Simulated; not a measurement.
# MoS2 monolayer (1T): modes against uniaxial strain along the armchair direction, normal to a, with the width clamped

Wanted: the shifts of the zone-centre modes of MoS2 monolayer (1T) with strain.

Method: DFT PBEsol, scalar-relativistic, plane waves, PAW; PAW set soft_1.

## (1) Starting point

The cell holds 3 atoms: 1 Mo and 2 S. Cell: a = 3.170 Å, b = 3.170 Å, c = 29.504 Å, α = 90.0°, β = 90.0°, γ = 120.0°. Vacuum lies along c. The height across the vacuum is the one that the program set for its solve, not the one typed.

## (2) A rough relaxation first

The start is far from rest, so a relaxation with loose tolerances brings it close first. The program lengthens the typed cell of 20.0 Å along the normal to 29.5 Å, as its cut-off of the electrostatics needs, and moves no atom.

Input file input.yaml:

```yaml
crystal:
  lattice:
    - [3.17, 0.0, 0.0]
    - [-1.585, 2.7453, 0.0]
    - [0.0, 0.0, 20.0]
  atoms:
    - { symbol: Mo, position: [0.0, 0.0, 0.5] }
    - { symbol: S, position: [0.333333, 0.666667, 0.5713] }
    - { symbol: S, position: [0.666667, 0.333333, 0.4287] }
  periodic: [true, true, false]
kpoints:
  mp_grid: { grid: [9, 9, 1] }
hamiltonian:
  xc: pbesol
  pseudopotentials: { kind: paw, paw: { folder: soft_1 }, xc_functional: pbe }
scf:
  occupations: { method: gaussian, width: 0.1 }
output:
  forces: true
  stress: true
  eigenvalues: true
relax:
  adjacent_minimum: "off"
  f_tol: 0.05
  max_steps: 80
  cell: { stress_2d_tol: 0.02 }
```

Started as:

```bash
$ dft run input.yaml --threads 4 --pin off --max-ram 16384MiB --backend cpu --events-out ev --progress --plain --runs-dir out
```

Numbers of over 12 decimals in the logs are rounded to 6 here.

The log of the run:

```text
[...]
F+E_penalty+E_count = -6669.32910748 eV   max|allowed force component| = 3.177e-3 eV/Å   (the final SCF, on the basis selected at the relaxed cell)
  cell:  # Å, volume = 248.1972 Å³
    - [3.116683, 0.0, 0]
    - [-1.558342, 2.699127, 0]
    - [0, 0, 29.504]
  atoms:
    - { symbol: Mo, position: [0, 0, 0.338937] }
    - { symbol: S, position: [0.333333, 0.666667, 0.393233] }
    - { symbol: S, position: [0.666667, 0.333333, 0.284641] }
[key lines of the parts left out:]
SCF converged after 6 iterations
Free energy (F): -6669.329107 eV
Fermi energy:    -5.167228 eV
P = ½ c Tr σ = -0.0080 N/m
```

Wall time 6.5 s (4 threads of Arm Neoverse V2, shared host); peak memory 0.51 GiB.

The steps of the relaxation:

| step | energy less that of the first step (eV) | largest force component (eV/Å) | volume (Å³) |
| --- | --- | --- | --- |
| 1 | 0.0000 | 2.6057 | 256.76 |
| 2 | -0.3754 | 0.2210 | 250.66 |
| 3 | -0.3797 | 0.0364 | 248.96 |
| 4 | -0.3799 | 0.0030 | 248.20 |
| 5* | -0.3796 | 0.0032 | 248.20 |

Relaxation steps marked * repeat the geometry before them on a plane-wave basis chosen anew for their cell, so energy and pressure can jump there.

Forces are held to the 12 operations that the run works with; a distortion that breaks them can't arise in this run.

| cell as run | before | after | change |
| --- | --- | --- | --- |
| a (Å) | 3.170 | 3.117 | -1.7 % |
| b (Å) | 3.170 | 3.117 | -1.7 % |

The atoms that moved most (Å, along periodic axes as changes of fractional coordinates times the final cell, across vacuum about the mean position):

| atom | dx | dy | dz | length |
| --- | --- | --- | --- | --- |
| S3 | 0.000 | 0.000 | -0.176 | 0.176 |
| S2 | 0.000 | 0.000 | 0.176 | 0.176 |

Final coordinates:

```xyz
3
Lattice="3.1167 0.0000 0.0000 -1.5583 2.6991 0.0000 0.0000 0.0000 29.5040" Properties=species:S:1:pos:R:3
Mo    0.0000    0.0000   10.0000
S     0.0000    1.7994   11.6019
S     1.5583    0.8997    8.3981
```

Numbers from this step:

```
gap on the k-mesh : 0 eV
area per atom     : 2.804 Å²
```

The relaxation ends with a largest force component of 0.0032 eV/Å.

## (3) Relaxation

Harmonic phonons are second derivatives at a point where the forces vanish, and they are wanted at zero stress, so atoms and cell are relaxed first.

Input file input.yaml:

```yaml
crystal:
  lattice:
    - [3.1166831615, 0.0, 0.0]
    - [-1.5583415807, 2.6991267934, 0.0]
    - [0.0, 0.0, 29.504]
  atoms:
    - { symbol: Mo, position: [0.0, 0.0, 0.3389370933] }
    - { symbol: S, position: [0.3333333333, 0.6666666667, 0.3932328887] }
    - { symbol: S, position: [0.6666666667, 0.3333333333, 0.2846412978] }
  periodic: [true, true, false]
kpoints:
  mp_grid: { grid: [15, 15, 1] }
hamiltonian:
  xc: pbesol
  pseudopotentials: { kind: paw, paw: { folder: soft_1 }, xc_functional: pbe }
scf:
  occupations: { method: gaussian, width: 0.1 }
output:
  forces: true
  stress: true
  eigenvalues: true
  write_density: true
  write_potential: true
  elf: true
  volumetric_format: npy
relax:
  adjacent_minimum: "off"
  f_tol: 0.005
  max_steps: 80
  cell: { stress_2d_tol: 0.02 }
```

The log of the run:

```text
[...]
Crystal: 3 atoms, lattice volume = 248.197 Å³
Basis set: ecut = 420 eV, 4803 PW (Γ), exchange–correlation on 48×48×400 points (8 copies of the dense FFT grid, shifted against one another)
Bands: 17, of which v1, the nominal top of the filled ones, is band 13 counted from 1 (12 counted from 0)
Symmetry: 12 space group operations
[...]
k-points: 27 of 225
[...]
SCF iter   1: F=—  HF=-6670.810395 eV  |F-HF|=—  |Δ(HF+E_count)|=         —  Δρ=4.09e-2  dr2=6.64e0  ethr=3.10e-3  ⟨swp⟩=17.1  Hψ=5139  notcnv=0
[...]
SCF iter  10: F=-6669.323740 eV  HF=-6669.323740 eV  |F-HF|=2.22e-10  |Δ(HF+E_count)|=   1.79e-9  Δρ=3.66e-8  dr2=3.06e-12  ethr=1.00e-12  ⟨swp⟩=10.1  Hψ=3477  notcnv=0
SCF 1 converged in 10 iterations: F = -6669.323740 eV  dr2 = 3.06e-12
[...]
relax step   1: F+E_penalty+E_count = -6669.32374038 eV  Δ(F+E_penalty+E_count) = +0.000e0 eV  max|allowed force component| = 3.002e-2 eV/Å  Δτ_max = 0.0000 Å  P = -0.023 N/m  Ω = 248.197 Å³  fix = [c, alpha, beta]  reactions: c -0.000 N/m  (10 SCF iters, dr2 threshold 1.00e-7 eV, accepted)
Crystal: 3 atoms, lattice volume = 247.725 Å³
[...]
SCF iter   4: F=-6669.323903 eV  HF=-6669.323903 eV  |F-HF|=3.01e-8  |Δ(HF+E_count)|=   2.68e-9  Δρ=2.42e-6  dr2=9.96e-9  ethr=2.17e-10  ⟨swp⟩=18.6  Hψ=6168  notcnv=0
SCF 2 converged in 4 iterations: F = -6669.323903 eV  dr2 = 9.96e-9
relax step   2: F+E_penalty+E_count = -6669.32390286 eV  Δ(F+E_penalty+E_count) = -1.625e-4 eV  max|allowed force component| = 3.109e-3 eV/Å  Δτ_max = 0.0038 Å  P = -0.056 N/m  Ω = 247.725 Å³  energy of the carried Pulay correction = +1.949e-5 eV  fix = [c, alpha, beta]  reactions: c -0.000 N/m  (4 SCF iters, dr2 threshold 5.63e-8 eV, accepted)
Crystal: 3 atoms, lattice volume = 247.480 Å³
[...]
SCF iter   4: F=-6669.323926 eV  HF=-6669.323926 eV  |F-HF|=5.36e-9  |Δ(HF+E_count)|=   1.39e-8  Δρ=1.04e-6  dr2=3.70e-9  ethr=1.72e-11  ⟨swp⟩=16.2  Hψ=5795  notcnv=0
SCF 3 converged in 4 iterations: F = -6669.323926 eV  dr2 = 3.70e-9
relax step   3: F+E_penalty+E_count = -6669.32392610 eV  Δ(F+E_penalty+E_count) = -2.324e-5 eV  max|allowed force component| = 1.166e-3 eV/Å  Δτ_max = 0.0007 Å  P = -0.007 N/m  Ω = 247.480 Å³  energy of the carried Pulay correction = +2.961e-5 eV  fix = [c, alpha, beta]  reactions: c -0.000 N/m  (4 SCF iters, dr2 threshold 4.47e-9 eV, accepted)
[...]
SCF iter   6: F=-6669.323893 eV  HF=-6669.323893 eV  |F-HF|=2.27e-11  |Δ(HF+E_count)|=  2.39e-10  Δρ=1.62e-8  dr2=6.53e-13  ethr=1.00e-12  ⟨swp⟩=16.0  Hψ=3925  notcnv=0
SCF 4 converged in 6 iterations: F = -6669.323893 eV  dr2 = 6.53e-13
relax step   4: F+E_penalty+E_count = -6669.32389264 eV  Δ(F+E_penalty+E_count) = +3.346e-5 eV  max|allowed force component| = 1.144e-3 eV/Å  Δτ_max = 0.0000 Å  P = -0.007 N/m  Ω = 247.480 Å³  fix = [c, alpha, beta]  reactions: c -0.000 N/m  stress off target by 7.22e-3 N/m on what of the cell is left free  SCF on the basis re-selected at this cell (its energy is not comparable with the rows above)  (6 SCF iters)
[...]
SCF converged after 6 iterations
Free energy (F): -6669.323893 eV
[...]
Internal energy: -6669.315261 eV  (E = F + TS)
E sigma→0 (E₀):  -6669.319577 eV
Entropy (-TS):   -0.008631 eV (-2.877 meV/atom)
Fermi energy:    -5.084607 eV
[...]
--- Forces (eV/Å), atoms counted from 1 ---
  atom   1  Mo     0.00000000     0.00000000     0.00000000
  atom   2  S      0.00000000     0.00000000    -0.00114423
  atom   3  S      0.00000000    -0.00000000     0.00114423
  max |Σ_I F_I| component: 4.63e-18 eV/Å
--- 2D stress c σ (N/m, compression-positive) ---
       -0.007223      -0.000000       0.000000
       -0.000000      -0.007223      -0.000000
        0.000000      -0.000000      -0.000000
  P = ½ c Tr σ = -0.0072 N/m
--- Band table (eV; the first three rows and the last of 27) ---
  k-point 0: bands = [... 9 lower, -8.2946, -6.3327, -5.9749, -5.9749, -5.0739, -5.0739, -1.7868, -1.7868]
  k-point 1: bands = [... 9 lower, -7.9688, -6.4916, -6.2367, -6.2219, -4.9896, -4.8320, -2.0527, -1.8291]
  k-point 2: bands = [... 9 lower, -7.7775, -7.2310, -6.6420, -6.2979, -4.8720, -4.4816, -2.5312, -1.8995]
  k-point 26: bands = [... 9 lower, -9.0611, -9.0611, -9.0380, -4.6928, -4.6928, -4.0368, -1.7798, -1.7798]
--- Relaxed structure (3 steps of the walk, 3 accepted, 1 SCFs on fresh bases) ---
[...]
cell:  # Å, volume = 247.4798 Å³
    - [3.112176, -2.882581979540107e-11, 0]
    - [-1.556088, 2.695223, 0]
    - [0, 0, 29.504]
  atoms:
    - { symbol: Mo, position: [0, 0, 0.338937] }
    - { symbol: S, position: [0.333333, 0.666667, 0.393388] }
    - { symbol: S, position: [0.666667, 0.333333, 0.284486] }
```

Wall time 9.8 s (4 threads); peak memory 0.58 GiB; 36 s of CPU time.

Relaxation path:

| step | energy less that of the first step (eV) | largest force component (eV/Å) | volume (Å³) |
| --- | --- | --- | --- |
| 1 | 0.0000 | 0.0300 | 248.20 |
| 2 | -0.0002 | 0.0031 | 247.72 |
| 3 | -0.0002 | 0.0012 | 247.48 |
| 4* | -0.0002 | 0.0011 | 247.48 |

Relaxation steps marked * repeat the geometry before them on a plane-wave basis chosen anew for their cell, so energy and pressure can jump there.

Forces are held to the 12 operations that the run works with; a distortion that breaks them can't arise in this run.

| cell as run | before | after | change |
| --- | --- | --- | --- |
| a (Å) | 3.117 | 3.112 | -0.1 % |
| b (Å) | 3.117 | 3.112 | -0.1 % |

Final coordinates:

```cif
data_structure
_symmetry_space_group_name_H-M 'P 1'
_symmetry_Int_Tables_number 1
_cell_length_a 3.1122
_cell_length_b 3.1122
_cell_length_c 29.5040
_cell_angle_alpha 90.000
_cell_angle_beta 90.000
_cell_angle_gamma 120.000
_cell_volume 247.48
loop_
_atom_site_label
_atom_site_type_symbol
_atom_site_fract_x
_atom_site_fract_y
_atom_site_fract_z
_atom_site_occupancy
Mo1 Mo 0.00000 0.00000 0.33894 1
S2 S 0.33333 0.66667 0.39339 1
S3 S 0.66667 0.33333 0.28449 1
```

This step gave:

* area per atom: 2.796 Å²

Electrostatic potential energy in the ac plane at fractional y = 0.333, with atoms of S within 0.2 Å of it. With pseudopotentials it is smooth inside the atoms' cores, unlike the true potential.

Ten even steps from '_' (-18 eV) to '@' (0 eV), each cell a mean:
```
@@@@@@@@@@@@@@@@@@@@@@@@@@@@@@@@
@@@@@@@@@@@@@@@@@@@@@@@@@@@@@@@@
@@@@@@@@@@@@@@@@@@@@@@@@@@@@@@@@
@@@@@@@@@@@@@@@@@@@@@@@@@@@@@@@@
@@@@@@@@@@@@@@@@@@@@@@@@@@@@@@@@
@@@@@@@@@@@@@@@@@@@@@@@@@@@@@@@@
@@@@@@@@@@@@@@@@@@@@@@@@@@@@@@@@
@@@@@@@@@@@@@@@@@@@@@@@@@@@@@@@@
@@@@@@@@@@@@@@@@@@@@@@@@@@@@@@@@
@@@@@@@@@@@@@@@@@@@@@@@@@@@@@@@@
@@@@@@@@@@@@@@@@@@@@@@@@@@@@@@@@
@@@@@@@@@@@@@@@@@@@@@@@@@@@@@@@@
@@@@@@@@@@@@@@@@@@@@@@@@@@@@@@@@
@@%%%%%%%%@@@@@@@@@@@@@@@@@@@@@@
++==--::--++**##%%%%%%%%%%%%####
::________..==++**##########**==
==============::............::--
##%%%%%%%%##++::..__________..--
@@@@@@@@@@@@@@@@@@@@@@@@@@@@@@@@
@@@@@@@@@@@@@@@@@@@@@@@@@@@@@@@@
@@@@@@@@@@@@@@@@@@@@@@@@@@@@@@@@
@@@@@@@@@@@@@@@@@@@@@@@@@@@@@@@@
@@@@@@@@@@@@@@@@@@@@@@@@@@@@@@@@
@@@@@@@@@@@@@@@@@@@@@@@@@@@@@@@@
```
Columns run along a (3.1 Å; values clipped at the 3rd and 97th percentile), rows up along c (29.5 Å). Atoms in or near the plane, at fractional coordinates: S at (0.67, 0.28).

Valence density in the ac plane at fractional y = 0.333, with atoms of S within 0.2 Å of it. It is the smooth field of the valence electrons, not physical close to the nuclei.

Values in units of 1e-1 e/Å³, 24 rows by 16 columns, each cell a mean:
```
0.0 0.0 0.0 0.0 0.0 0.0 0.0 0.0 0.0 0.0 0.0 0.0 0.0 0.0 0.0 0.0
0.0 0.0 0.0 0.0 0.0 0.0 0.0 0.0 0.0 0.0 0.0 0.0 0.0 0.0 0.0 0.0
0.0 0.0 0.0 0.0 0.0 0.0 0.0 0.0 0.0 0.0 0.0 0.0 0.0 0.0 0.0 0.0
0.0 0.0 0.0 0.0 0.0 0.0 0.0 0.0 0.0 0.0 0.0 0.0 0.0 0.0 0.0 0.0
0.0 0.0 0.0 0.0 0.0 0.0 0.0 0.0 0.0 0.0 0.0 0.0 0.0 0.0 0.0 0.0
0.0 0.0 0.0 0.0 0.0 0.0 0.0 0.0 0.0 0.0 0.0 0.0 0.0 0.0 0.0 0.0
0.0 0.0 0.0 0.0 0.0 0.0 0.0 0.0 0.0 0.0 0.0 0.0 0.0 0.0 0.0 0.0
0.0 0.0 0.0 0.0 0.0 0.0 0.0 0.0 0.0 0.0 0.0 0.0 0.0 0.0 0.0 0.0
0.0 0.0 0.0 0.0 0.0 0.0 0.0 0.0 0.0 0.0 0.0 0.0 0.0 0.0 0.0 0.0
0.0 0.0 0.0 0.0 0.0 0.0 0.0 0.0 0.0 0.0 0.0 0.0 0.0 0.0 0.0 0.0
0.0 0.0 0.0 0.0 0.0 0.0 0.0 0.0 0.0 0.0 0.0 0.0 0.0 0.0 0.0 0.0
0.0 0.0 0.0 0.0 0.0 0.0 0.0 0.0 0.0 0.0 0.0 0.0 0.0 0.0 0.0 0.0
0.0 0.0 0.0 0.0 0.0 0.0 0.0 0.0 0.0 0.0 0.0 0.0 0.0 0.0 0.0 0.0
0.8 1.0 1.1 1.2 1.1 0.9 0.7 0.5 0.3 0.3 0.2 0.2 0.2 0.3 0.4 0.6
4.1 5.3 6.1 6.2 5.7 4.6 3.4 2.3 1.6 1.1 0.9 0.8 1.0 1.3 2.0 2.9
4.9 6.6 7.8 7.9 6.8 5.1 3.7 2.8 2.2 1.9 1.7 1.7 1.8 2.1 2.6 3.5
4.4 4.0 3.9 3.8 3.8 4.1 5.0 6.5 7.7 7.8 7.2 7.1 7.7 7.9 7.0 5.5
2.7 1.6 1.1 1.0 1.4 2.3 4.0 6.3 8.1 8.3 7.4 7.2 8.1 8.4 7.0 4.7
0.2 0.1 0.1 0.1 0.1 0.2 0.2 0.4 0.5 0.6 0.7 0.7 0.6 0.5 0.4 0.3
0.0 0.0 0.0 0.0 0.0 0.0 0.0 0.0 0.0 0.0 0.0 0.0 0.0 0.0 0.0 0.0
0.0 0.0 0.0 0.0 0.0 0.0 0.0 0.0 0.0 0.0 0.0 0.0 0.0 0.0 0.0 0.0
0.0 0.0 0.0 0.0 0.0 0.0 0.0 0.0 0.0 0.0 0.0 0.0 0.0 0.0 0.0 0.0
0.0 0.0 0.0 0.0 0.0 0.0 0.0 0.0 0.0 0.0 0.0 0.0 0.0 0.0 0.0 0.0
0.0 0.0 0.0 0.0 0.0 0.0 0.0 0.0 0.0 0.0 0.0 0.0 0.0 0.0 0.0 0.0
```
Columns run along a (3.1 Å), rows up along c (29.5 Å). Atoms in or near the plane, at fractional coordinates: S at (0.67, 0.28).

ELF in the ac plane at fractional y = 0.333, with atoms of S within 0.2 Å of it. It is the smooth field of the valence electrons, not physical close to the nuclei.

Values, 24 rows by 16 columns, each cell a mean:
```
0.00 0.00 0.00 0.00 0.00 0.00 0.00 0.00 0.00 0.00 0.00 0.00 0.00 0.00 0.00 0.00
0.00 0.00 0.00 0.00 0.00 0.00 0.00 0.00 0.00 0.00 0.00 0.00 0.00 0.00 0.00 0.00
0.00 0.00 0.00 0.00 0.00 0.00 0.00 0.00 0.00 0.00 0.00 0.00 0.00 0.00 0.00 0.00
0.00 0.00 0.00 0.00 0.00 0.00 0.00 0.00 0.00 0.00 0.00 0.00 0.00 0.00 0.00 0.00
0.00 0.00 0.00 0.00 0.00 0.00 0.00 0.00 0.00 0.00 0.00 0.00 0.00 0.00 0.00 0.00
0.00 0.00 0.00 0.00 0.00 0.00 0.00 0.00 0.00 0.00 0.00 0.00 0.00 0.00 0.00 0.00
0.00 0.00 0.00 0.00 0.00 0.00 0.00 0.00 0.00 0.00 0.00 0.00 0.00 0.00 0.00 0.00
0.00 0.00 0.00 0.00 0.00 0.00 0.00 0.00 0.00 0.00 0.00 0.00 0.00 0.00 0.00 0.00
0.00 0.00 0.00 0.00 0.00 0.00 0.00 0.00 0.00 0.00 0.00 0.00 0.00 0.00 0.00 0.00
0.00 0.00 0.00 0.00 0.00 0.00 0.00 0.00 0.00 0.00 0.00 0.00 0.00 0.00 0.00 0.00
0.00 0.00 0.00 0.00 0.00 0.00 0.00 0.00 0.00 0.00 0.00 0.00 0.00 0.00 0.00 0.00
0.00 0.00 0.00 0.00 0.00 0.00 0.00 0.00 0.00 0.00 0.00 0.00 0.00 0.00 0.00 0.00
0.02 0.03 0.04 0.04 0.04 0.03 0.02 0.01 0.00 0.00 0.00 0.00 0.00 0.00 0.01 0.01
0.37 0.48 0.53 0.54 0.50 0.41 0.29 0.16 0.08 0.03 0.02 0.02 0.02 0.05 0.11 0.24
0.67 0.75 0.78 0.78 0.76 0.70 0.58 0.41 0.23 0.11 0.06 0.05 0.08 0.16 0.34 0.53
0.27 0.31 0.34 0.34 0.31 0.27 0.23 0.22 0.21 0.21 0.20 0.20 0.20 0.21 0.21 0.23
0.44 0.32 0.24 0.23 0.28 0.39 0.52 0.62 0.64 0.56 0.48 0.47 0.53 0.62 0.64 0.56
0.64 0.34 0.14 0.11 0.25 0.55 0.77 0.84 0.80 0.66 0.57 0.56 0.62 0.76 0.84 0.81
0.15 0.05 0.01 0.01 0.03 0.10 0.25 0.41 0.53 0.60 0.63 0.64 0.61 0.56 0.45 0.31
0.00 0.00 0.00 0.00 0.00 0.00 0.01 0.01 0.02 0.03 0.04 0.04 0.04 0.03 0.02 0.01
0.00 0.00 0.00 0.00 0.00 0.00 0.00 0.00 0.00 0.00 0.00 0.00 0.00 0.00 0.00 0.00
0.00 0.00 0.00 0.00 0.00 0.00 0.00 0.00 0.00 0.00 0.00 0.00 0.00 0.00 0.00 0.00
0.00 0.00 0.00 0.00 0.00 0.00 0.00 0.00 0.00 0.00 0.00 0.00 0.00 0.00 0.00 0.00
0.00 0.00 0.00 0.00 0.00 0.00 0.00 0.00 0.00 0.00 0.00 0.00 0.00 0.00 0.00 0.00
```
Columns run along a (3.1 Å), rows up along c (29.5 Å). Atoms in or near the plane, at fractional coordinates: S at (0.67, 0.28).

[end of part 1 of 3]

[Logs are printed without paths, hosts, clocks, repeated set-up lines and the standing remarks that a program may print on its own settings, such as how far it seeks lower states.]

[Hosts, paths, dates, database ids (printed as entryN), source tags and the programs' standing remarks are cut or masked in the printed files.]
